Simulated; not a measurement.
# Calculated records

**Ru(0001) + 2 layers Re(0001) / 5.0 Å vacuum / Ru(0001) under bias**

The cell holds 26 atoms: 24 Ru and 2 Re. Cell: a = 2.706 Å, b = 2.706 Å, c = 70.652 Å, α = 90.0°, β = 90.0°, γ = 120.0°. It derives from Ru and Re. Regions: left lead, 14 atoms (12 Ru and 2 Re); right lead, 12 atoms (12 Ru). Vacuum lies along c.

* method: plane-wave DFT, PBE, PAW files; density and current solved under bias between two reservoirs (Landauer), atoms on ideal sites; PAW set soft_1 (and 1 further level or step)
* program: unnamed code
* settings of one run: cutoff 420 eV, 8×8×1 k-mesh, Fermi-Dirac occupations, smearing width 0.1 eV, lead face Ru(0001), overlayer Re(0001), overlayer layers 2, gap 5 A, plane to plane, PAW set soft 1
* cost: 1 run, 23 min in all on 4 threads of Arm Neoverse V1, shared host (the runs of this entry)
* notes: The program’s warnings: xc potential rough in thin density. Spin-orbit coupling is left out, which matters for Re.
* conductance at 0 V: 9.9e13 S/m²
* current density at -1 V: -7.65e13 A/m²
* current density at -0.5 V: -4.17e13 A/m²
* current density at 0.5 V: 5.51e13 A/m²
* current density at 1 V: 1.09e14 A/m²
* voltage drop at 1 V: 0.928 V

The junction passes 1.1e14 A/m² at 1 V and has a conductance of 9.9e13 S/m² at 0 V. With 0.081 G0 per surface cell the junction lies between tunnelling and contact.

[Hosts, paths, dates, database ids (printed as entryN), source tags and the programs' standing remarks are cut or masked in the printed files.]
